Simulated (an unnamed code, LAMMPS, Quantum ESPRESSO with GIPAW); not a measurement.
# 29Si and 27Al NMR of a model of hydrous aluminosilicate glass

Wanted: shifts and quadrupolar couplings for each kind of site, and the spectra that follow. The system is a hydrous aluminosilicate glass of 36 atoms, Si5Al6H4O21.

### Step 1. A classical quench

A glass has no crystal structure to start from, so one is made by melting and cooling.

5 SiO2, 3 Al2O3, 1 Li2O and 1 Na2O are placed at random in a cube, melted at 3000 K and cooled at 50 K/ps under a pair potential with partial charges, then annealed from 600 K and put through a short minimisation. The parameters are a working set for making starting structures, not a validated force field for this composition.

Input file glass.data:

```
glass

36 atoms
5 atom types

0 7.7473 xlo xhi
0 7.7473 ylo yhi
0 7.7473 zlo zhi

Masses

1 28.085 # Si
2 26.982 # Al
3 6.940 # Li
4 22.990 # Na
5 15.999 # O

Atoms # charge

1 1 2.4000 6.7872 7.2914 2.0652
2 1 2.4000 5.1306 5.6056 3.6223
3 1 2.4000 0.5175 1.7423 7.2196
4 1 2.4000 5.9935 1.7073 6.7117
5 1 2.4000 1.2091 5.9926 3.4553
6 2 1.8000 0.0992 4.9812 0.7939
7 2 1.8000 2.2751 2.0486 0.0887
8 2 1.8000 4.5323 2.8629 1.7035
9 2 1.8000 0.1217 7.0533 7.3856
10 2 1.8000 5.6298 5.5371 7.1345
11 2 1.8000 0.2803 3.8919 4.4414
12 3 0.6000 6.0894 3.9691 3.0124
13 3 0.6000 6.0431 6.6446 5.4630
14 4 0.6000 3.3760 4.4402 1.4373
15 4 0.6000 1.6181 1.2638 2.3418
16 5 -1.2000 5.1449 4.6932 5.6174
17 5 -1.2000 5.3232 1.4037 2.8917
18 5 -1.2000 0.8447 7.7096 4.4616
19 5 -1.2000 2.9502 2.3789 3.3155
20 5 -1.2000 5.5678 3.4378 6.9253
21 5 -1.2000 2.6094 2.6427 5.3708
22 5 -1.2000 2.8683 7.2537 0.4771
23 5 -1.2000 3.2040 6.3574 6.1974
24 5 -1.2000 4.7682 0.2404 7.7254
[... 9 lines left out ...]
34 5 -1.2000 4.1894 0.3141 5.9487
35 5 -1.2000 3.6926 4.2813 3.9157
36 5 -1.2000 7.2396 4.8318 6.6359
```

Input file in.glass:

```
units metal
atom_style charge
boundary p p p
read_data glass.data
pair_style hybrid/overlay coul/dsf 0.25 8.0 pedone 5.5
pair_coeff * * coul/dsf
pair_coeff 1 1 pedone 0 1 1 20 # Si-Si
pair_coeff 1 2 pedone 0 1 1 20 # Si-Al
pair_coeff 1 3 pedone 0 1 1 20 # Si-Li
pair_coeff 1 4 pedone 0 1 1 20 # Si-Na
pair_coeff 1 5 pedone 0.340554 2.0067 2.1 1 # Si-O
pair_coeff 2 2 pedone 0 1 1 20 # Al-Al
pair_coeff 2 3 pedone 0 1 1 20 # Al-Li
pair_coeff 2 4 pedone 0 1 1 20 # Al-Na
pair_coeff 2 5 pedone 0.361581 1.900442 2.164818 0.9 # Al-O
pair_coeff 3 3 pedone 0 1 1 20 # Li-Li
pair_coeff 3 4 pedone 0 1 1 20 # Li-Na
pair_coeff 3 5 pedone 0.001114 3.429506 2.68136 1 # Li-O
pair_coeff 4 4 pedone 0 1 1 20 # Na-Na
pair_coeff 4 5 pedone 0.023363 1.763867 3.006315 5 # Na-O
pair_coeff 5 5 pedone 0.042395 1.379316 3.618701 22 # O-O
neigh_modify every 1 delay 0 check yes one 4000
minimize 1e-6 1e-6 300 3000
reset_timestep 0
timestep 0.001
velocity all create 3000 325 mom yes rot yes
thermo_style custom step temp pe press vol density
thermo 5000
fix 1 all nvt temp 3000 3000 0.1
run 20000
unfix 1
timestep 0.002
thermo 2250
dump 1 all custom 5400 quench.dump id type xs ys zs
dump_modify 1 sort id
fix 2 all nvt temp 3000 300 0.1
run 27000
unfix 2
undump 1
thermo 2500
fix 3 all npt temp 600 300 0.1 iso 1.0 1.0 1.0
run 15000
unfix 3
fix 4 all box/relax iso 0.0
minimize 1e-10 1e-8 2000 20000
write_dump all custom final.dump id type xs ys zs modify sort id
```

Command:

```console
$ lmp -in in.glass -log none -nocite
```

Numbers of over 12 decimals in the logs are rounded to 6 here.

The program printed:

```text
LAMMPS
  orthogonal box = (0 0 0) to (7.7473 7.7473 7.7473)
  36 atoms
   Step          Temp          E_pair         E_mol          TotEng         Press
         0   0             -166.17111      0             -166.17111      399551.94
        59   0             -486.62992      0             -486.62992     -44537.243
59 steps with 36 atoms
Minimization stats:
  Stopping criterion = linesearch alpha is zero
  Energy initial, next-to-last, final =
     -166.171108759325  -486.629922056033  -486.629922056033
   Step          Temp          PotEng         Press          Volume        Density
         0   3000          -486.62992     -13361.134      464.99804      2.4931615
      5000   2575.4563     -479.16877     -36177.495      464.99804      2.4931615
     10000   3047.1876     -470.35249     -14939.199      464.99804      2.4931615
     15000   2464.6507     -476.73332     -19656.354      464.99804      2.4931615
     20000   3865.0363     -477.95161     -18375.635      464.99804      2.4931615
20000 steps with 36 atoms
   Step          Temp          PotEng         Press          Volume        Density
     20000   3865.0363     -477.95161     -18375.635      464.99804      2.4931615
     20250   2809.0908     -477.0588       61546.365      464.99804      2.4931615
     22500   2704.2892     -476.08452     -20166.415      464.99804      2.4931615
     24750   3704.1092     -479.04659     -18468.799      464.99804      2.4931615
     27000   2412.1653     -484.04077     -14548.014      464.99804      2.4931615
     29250   1721.3566     -482.42832     -20777.088      464.99804      2.4931615
     31500   1595.1313     -482.73145     -36710.419      464.99804      2.4931615
     33750   1303.4952     -486.93779     -47342.697      464.99804      2.4931615
     36000   1288.6261     -486.4225      -49957.46       464.99804      2.4931615
     38250   909.1917      -488.29814     -4918.739       464.99804      2.4931615
     40500   738.16739     -488.21117      4794.4559      464.99804      2.4931615
     42750   701.71986     -491.60143     -62762.337      464.99804      2.4931615
     45000   386.52602     -491.74692     -25032.65       464.99804      2.4931615
     47000   294.90037     -493.01584     -32802.919      464.99804      2.4931615
27000 steps with 36 atoms
   Step          Temp          PotEng         Press          Volume        Density
     47000   294.90037     -493.01584     -32802.919      464.99804      2.4931615
     47500   660.45713     -491.62254     -528.25309      445.55159      2.6019775
     50000   504.10224     -492.34474     -22130.72       447.72988      2.5893184
     52500   448.72492     -492.55059     -15445.959      454.70224      2.549614
     55000   368.65634     -492.72251     -8368.5503      450.17748      2.5752403
     57500   373.84556     -493.25551     -7320.9078      445.10235      2.6046036
     60000   259.11551     -493.30101     -3784.9724      448.22511      2.5864575
     62000   331.63893     -493.11542      20301.544      444.39423      2.608754
15000 steps with 36 atoms
WARNING: Energy due to 1 extra global DOFs will be included in minimizer energies
   Step          Temp          PotEng         Press          Volume        Density
     62000   331.63893     -493.11542      20301.544      444.39423      2.608754
     62016   331.63893     -493.12701      17107.2        445.25572      2.6037065
16 steps with 36 atoms
Minimization stats:
  Stopping criterion = linesearch alpha is zero
  Energy initial, next-to-last, final =
     -493.115422803828  -493.127005639741  -493.127005639741
```

After the quench: 2 Li and 2 Na replaced by H on a nearby oxygen, under-bonded ones first and one H each.

### Step 2. Relaxation by DFT

NMR parameters follow bond lengths and angles closely, so the start is relaxed by DFT first. Cell and atoms are free. D3 dispersion is added for the weak contacts.

This step: DFT, PBE-D3(BJ), plane-wave PAW, default files, scalar-relativistic, relaxation (unnamed code).

Input file input.yaml:

```yaml
crystal:
  lattice:
    - [7.6360688657, 0.0, 0.0]
    - [0.0, 7.6360688657, 0.0]
    - [0.0, 0.0, 7.6360688657]
  atoms:
    - { symbol: Si, position: [0.678232, 0.104454, 0.510274] }
    - { symbol: Si, position: [0.192211, 0.929362, 0.718662] }
    - { symbol: Si, position: [0.436164, 0.446045, 0.049196] }
    - { symbol: Si, position: [0.103925, 0.815315, 0.341583] }
    - { symbol: Si, position: [0.387052, 0.40304, 0.444627] }
    - { symbol: Al, position: [0.550608, 0.757471, 0.612871] }
    - { symbol: Al, position: [0.493592, 0.809404, 0.231322] }
    - { symbol: Al, position: [0.149286, 0.333604, 0.765951] }
    - { symbol: Al, position: [0.81541, 0.041457, 0.167607] }
    - { symbol: Al, position: [0.940124, 0.612221, 0.653447] }
    - { symbol: Al, position: [0.7748, 0.280223, 0.857267] }
    - { symbol: H, position: [0.541581, 0.215923, 0.914513] }
    - { symbol: H, position: [0.110386, 0.732643, 0.897369] }
    - { symbol: H, position: [0.67495, 0.876853, 0.031305] }
    - { symbol: H, position: [0.912598, 0.221523, 0.329664] }
    - { symbol: O, position: [0.949723, 0.859287, 0.204341] }
    - { symbol: O, position: [0.39415, 0.885026, 0.728223] }
    - { symbol: O, position: [0.362777, 0.377485, 0.236269] }
    - { symbol: O, position: [0.236261, 0.353718, 0.557512] }
    - { symbol: O, position: [0.867472, 0.201419, 0.032035] }
    - { symbol: O, position: [0.546555, 0.26703, 0.482892] }
    - { symbol: O, position: [0.828214, 0.135713, 0.374236] }
    - { symbol: O, position: [0.594028, 0.91434, 0.434734] }
    - { symbol: O, position: [0.072779, 0.778515, 0.783562] }
    - { symbol: O, position: [0.169687, 0.117372, 0.810666] }
    - { symbol: O, position: [0.269655, 0.467345, 0.914013] }
    - { symbol: O, position: [0.571936, 0.338085, 0.939527] }
    - { symbol: O, position: [0.533726, 0.619821, 0.104684] }
    - { symbol: O, position: [0.733984, 0.099651, 0.701604] }
    - { symbol: O, position: [0.602912, 0.967957, 0.085906] }
    - { symbol: O, position: [0.731934, 0.677176, 0.683219] }
    - { symbol: O, position: [0.938216, 0.40068, 0.741161] }
    - { symbol: O, position: [0.272286, 0.806492, 0.215644] }
    - { symbol: O, position: [0.142215, 0.934169, 0.512454] }
    - { symbol: O, position: [0.038996, 0.637553, 0.446911] }
    - { symbol: O, position: [0.446712, 0.603321, 0.476493] }
  symmetry: { detect: false }
kpoints:
  mp_grid: { grid: [2, 2, 2] }
scf:
  occupations: { method: fermi_dirac, width: 0.05 }
hamiltonian:
  xc: pbe
  dispersion: d3bj
output:
  forces: true
  stress: true
relax:
  f_tol: 0.04
  max_steps: 160
  escape_saddle: false
  cell: { stress_tol: 0.4, fix: [] }
```

Command:

```console
$ dft run input.yaml --threads 8 --pin off --max-ram 14336MiB --backend cpu --events-out ev --progress --plain --runs-dir out
```

The program printed:

```text
Engine: dft, aarch64-unknown-linux-gnu
Pseudopotentials: kind: paw
Pseudopotential: Si, paw, valence charge 4, recommended cutoff 420 eV (normal), Si.paw
Pseudopotential: Al, paw, valence charge 3, recommended cutoff 420 eV (normal), Al.paw
Pseudopotential: H, paw, valence charge 1, recommended cutoff 420 eV (normal), H.paw
Pseudopotential: O, paw, valence charge 6, recommended cutoff 420 eV (normal), O.paw
Functional definition: PBE
  parameter kappa = 0.804
  parameter beta = 0.066725
  exchange = pbe_x(kappa = kappa, mu = beta*pi^2/3)
  correlation = pbe_c(beta = beta)
Crystal: 36 atoms, lattice volume = 445.256 Å³
Basis set: ecut = 420 eV, 8709 PW (Γ), exchange–correlation on 108×108×108 points (8 copies of the dense FFT grid, shifted against one another)
Bands: 120, of which v1, the nominal top of the filled ones, is band 84 counted from 1 (83 counted from 0)
Symmetry: 1 space group operations
k-points: 8
Non-local potential: Si, projectors of the file, l = 0: 2, l = 1: 2, l = 2: 2
Non-local potential: Al, projectors of the file, l = 0: 2, l = 1: 2, l = 2: 1
Non-local potential: H, projectors of the file, l = 0: 2, l = 1: 1
Non-local potential: O, projectors of the file, l = 0: 2, l = 1: 2, l = 2: 1
PAW form: soft (Blöchl's): semilocal exchange-correlation on the pseudo side does not see the compensation charge
PAW one-centre angular grid: Si, 110 points (default); XC on 64 Gauss nodes
PAW one-centre angular grid: Al, 110 points (default); XC on 64 Gauss nodes
PAW one-centre angular grid: H, 110 points (default); XC on 64 Gauss nodes
PAW one-centre angular grid: O, 110 points (default); XC on 64 Gauss nodes
Initial density: superposition of atomic densities (neutral atoms: chi_scale 0, normalization atom), corrected by the library's trained network
Initial wavefunctions: pseudopotential atomic-orbital guess
Functional: x = pbe(κ = 0.804, μ = 0.219515), c = pbe(β = 0.066725)
SCF iter   1: F=—  HF=-18419.226633 eV  |F-HF|=—  |Δ(HF+E_count)|=         —  Δρ=2.72e-3  dr2=3.51e-2  ethr=1.77e-3  ⟨swp⟩=6.0  Hψ=4486  notcnv=0  defer=137
preconditioner: auto → Resta (q_TF=auto, 2.319 Å⁻¹)  ε∞=3.0  [insulator: Δε(μ)=3.828 eV  Ē_g=16.257 eV  σ=0.050 eV  W_gap=1.00  n_scr=80 (ndim 8)  ℏωp=22.8 eV  f_vac=0.153  D(μ)=0.00/eV (n_scr^D=0)  ε∞_Penn≈3.0]
SCF iter   2: F=—  HF=-18419.227017 eV  |F-HF|=—  |Δ(HF+E_count)|=   3.84e-4  Δρ=1.46e-3  dr2=9.50e-3  ethr=2.09e-5  ⟨swp⟩=2.0  Hψ=1613  notcnv=0  defer=231
SCF iter   3: F=—  HF=-18419.227616 eV  |F-HF|=—  |Δ(HF+E_count)|=   5.99e-4  Δρ=6.81e-4  dr2=2.54e-3  ethr=5.65e-6  ⟨swp⟩=2.0  Hψ=1242  notcnv=0  defer=231
SCF iter   4: F=—  HF=-18419.227424 eV  |F-HF|=—  |Δ(HF+E_count)|=   1.92e-4  Δρ=1.87e-4  dr2=1.85e-4  ethr=1.51e-6  ⟨swp⟩=2.0  Hψ=1256  notcnv=0  defer=231
SCF iter   5: F=—  HF=-18419.227464 eV  |F-HF|=—  |Δ(HF+E_count)|=   4.01e-5  Δρ=8.66e-5  dr2=3.28e-5  ethr=1.10e-7  ⟨swp⟩=2.0  Hψ=1214  notcnv=0  defer=231
SCF iter   6: F=—  HF=-18419.228002 eV  |F-HF|=—  |Δ(HF+E_count)|=   5.38e-4  Δρ=4.60e-5  dr2=7.57e-6  ethr=1.95e-8  ⟨swp⟩=2.0  Hψ=1326  notcnv=0  defer=231
SCF iter   7: F=—  HF=-18419.228001 eV  |F-HF|=—  |Δ(HF+E_count)|=   4.70e-7  Δρ=1.35e-5  dr2=8.29e-7  ethr=4.50e-9  ⟨swp⟩=2.0  Hψ=1326  notcnv=0  defer=231
SCF iter   8: F=—  HF=-18419.228002 eV  |F-HF|=—  |Δ(HF+E_count)|=   5.65e-7  Δρ=5.73e-6  dr2=1.20e-7  ethr=4.93e-10  ⟨swp⟩=2.0  Hψ=1230  notcnv=0  defer=231
SCF iter   9: F=-18419.228002 eV  HF=-18419.228002 eV  |F-HF|=1.24e-9  |Δ(HF+E_count)|=   1.88e-8  Δρ=2.07e-6  dr2=1.72e-8  ethr=5.95e-11  ⟨swp⟩=5.0  Hψ=3073  notcnv=0
SCF 1 converged in 9 iterations: F = -18419.228002 eV  dr2 = 1.72e-8
[... from here on, the SCF cycles and remarks between the steps are left out, and one step in 2 is shown ...]
[...]
E_band       = -757.880481
  E_kinetic    = 4165.167214
  E_local      = -10939.805535  (includes V_loc(G=0)·N_el)
  E_nonlocal   = 1194.723813
  E_hartree    = 4039.626243
  E_xc         = -2113.873278
  E_vxc        = -2449.352876  (∫ρ·V_xc dr)
  E_paw        = -8708.207125  (= ΣΔE_a)
  E_vpaw       = -807.915385  (= ΣTr[D̂ρ^β])
  E_aug_tail   = 0.048819  (compensation charges beyond the density's cutoff)
  E_ewald      = -6058.352170
  E_disp       = -4.541740  (pairwise vdW)
  E_smearing   = -0.000000  (= −TS)
  E_closure    = 0.000000  (closes the sum)
  Σ components = -18425.213759   (vs F -18425.213759, Δ=0.00e0)
--- Forces (eV/Å), atoms counted from 1 ---
  atom   1  Si    -0.00806300     0.00625911    -0.00147607
  atom   2  Si    -0.02391387    -0.00205710     0.01167145
  atom   3  Si    -0.00226932     0.00521922     0.00071385
  atom   4  Si    -0.00202856    -0.00380096     0.00816192
  atom   5  Si    -0.00734459     0.00579378    -0.00042540
  atom   6  Al     0.01305807    -0.00097105    -0.01281420
  atom   7  Al     0.00673318    -0.00205660     0.00242571
  atom   8  Al    -0.00439804    -0.01432037     0.00406056
  atom   9  Al    -0.00277484     0.00006390    -0.00591103
  atom  10  Al     0.00066834    -0.00256047     0.00354209
  atom  11  Al    -0.00065297     0.01065175    -0.01264431
  atom  12  H     -0.00379741     0.00207494    -0.00203286
  atom  13  H     -0.00133418    -0.00295798     0.00222170
  atom  14  H     -0.00229519    -0.00473982    -0.00636950
[...]
atom  32  O     -0.00407052    -0.00958282     0.01072573
  atom  33  O     -0.00548383     0.00174834    -0.01026655
  atom  34  O      0.00113004    -0.00143085    -0.00448978
  atom  35  O      0.00723854     0.01100385    -0.01149877
  atom  36  O     -0.00080233    -0.00995574     0.00371372
  max |Σ_I F_I| component: 3.72e-5 eV/Å
--- Stress (GPa, compression-positive) ---
        0.002898      -0.063493       0.002940
       -0.063500       0.034091      -0.006973
        0.002949      -0.006983      -0.007796
  P = ⅓ Tr σ = 0.0097 GPa (0.097 kbar)
--- Relaxed structure (35 steps of the walk, 29 accepted, 2 SCFs on fresh bases) ---
  F+E_penalty+E_count = -18425.21375857 eV   max|allowed force component| = 2.391e-2 eV/Å   (the final SCF, on the basis selected at the relaxed cell)
  cell:  # Å, volume = 441.1133 Å³
    - [7.587461, -0.496106, 0.017552]
    - [-0.496106, 7.664889, -0.120145]
    - [0.017552, -0.120145, 7.618995]
  atoms:
    - { symbol: Si, position: [0.656577, 0.107051, 0.502453] }
    - { symbol: Si, position: [0.223702, 0.946853, 0.710269] }
    - { symbol: Si, position: [0.440030, 0.452243, 0.032102] }
    - { symbol: Si, position: [0.104507, 0.805684, 0.345951] }
    - { symbol: Si, position: [0.374135, 0.375905, 0.406446] }
    - { symbol: Al, position: [0.537549, 0.730689, 0.625664] }
    - { symbol: Al, position: [0.506288, 0.763702, 0.255708] }
    - { symbol: Al, position: [0.167218, 0.340245, 0.750894] }
    - { symbol: Al, position: [0.854114, 0.041353, 0.158847] }
    - { symbol: Al, position: [0.917811, 0.630898, 0.670538] }
    - { symbol: Al, position: [0.790356, 0.276766, 0.861220] }
    - { symbol: H, position: [0.474093, 0.210688, 0.878781] }
    - { symbol: H, position: [0.045827, 0.813076, 0.933003] }
    - { symbol: H, position: [0.590479, 0.928163, -0.000479998] }
    - { symbol: H, position: [0.945889, 0.232903, 0.419670] }
    - { symbol: O, position: [0.979947, 0.877257, 0.197594] }
    - { symbol: O, position: [0.397058, 0.853014, 0.742856] }
    - { symbol: O, position: [0.334035, 0.349650, 0.195986] }
    - { symbol: O, position: [0.195029, 0.339895, 0.520287] }
    - { symbol: O, position: [0.918585, 0.198577, 0.013686] }
    - { symbol: O, position: [0.513403, 0.236015, 0.457729] }
    - { symbol: O, position: [0.836684, 0.163264, 0.371769] }
    - { symbol: O, position: [0.600752, 0.896382, 0.450384] }
    - { symbol: O, position: [0.053324, 0.809903, 0.803307] }
    - { symbol: O, position: [0.238841, 0.137091, 0.807656] }
    - { symbol: O, position: [0.312248, 0.490548, 0.874321] }
    - { symbol: O, position: [0.563726, 0.299850, 0.937930] }
    - { symbol: O, position: [0.579595, 0.608910, 0.106393] }
    - { symbol: O, position: [0.721878, 0.117436, 0.699705] }
    - { symbol: O, position: [0.622781, 0.951658, 0.122675] }
    - { symbol: O, position: [0.706950, 0.656385, 0.730170] }
    - { symbol: O, position: [0.954974, 0.426302, 0.758820] }
    - { symbol: O, position: [0.279744, 0.767927, 0.239875] }
    - { symbol: O, position: [0.163732, 0.956868, 0.506378] }
    - { symbol: O, position: [-0.00528274, 0.648225, 0.456217] }
    - { symbol: O, position: [0.468555, 0.580317, 0.446941] }
[key lines of the parts left out:]
SCF converged after 4 iterations
Free energy (F): -18425.213759 eV
Fermi energy:    4.661091 eV
```

Wall time 4 min (8 threads of Arm Neoverse N1, shared host); peak memory 2.1 GiB; 30 min of CPU time.

(Part 1 of 3 ends here.)

[Banner, clock, file and message-heading lines were taken out of the pw.x and gipaw.x logs.]

[Logs are printed without paths, hosts, clocks, repeated set-up lines and the standing remarks that a program may print on its own settings, such as how far it seeks lower states.]

[Hosts, paths, dates, database ids (printed as entryN), source tags and the programs' standing remarks are cut or masked in the printed files.]

[Where a shifted k mesh is named, it is that of the shielding runs; field gradients and relaxations by the unnamed code can have run on the unshifted mesh.]

[This study's Quantum ESPRESSO runs used a patched development version (8.0dev).]
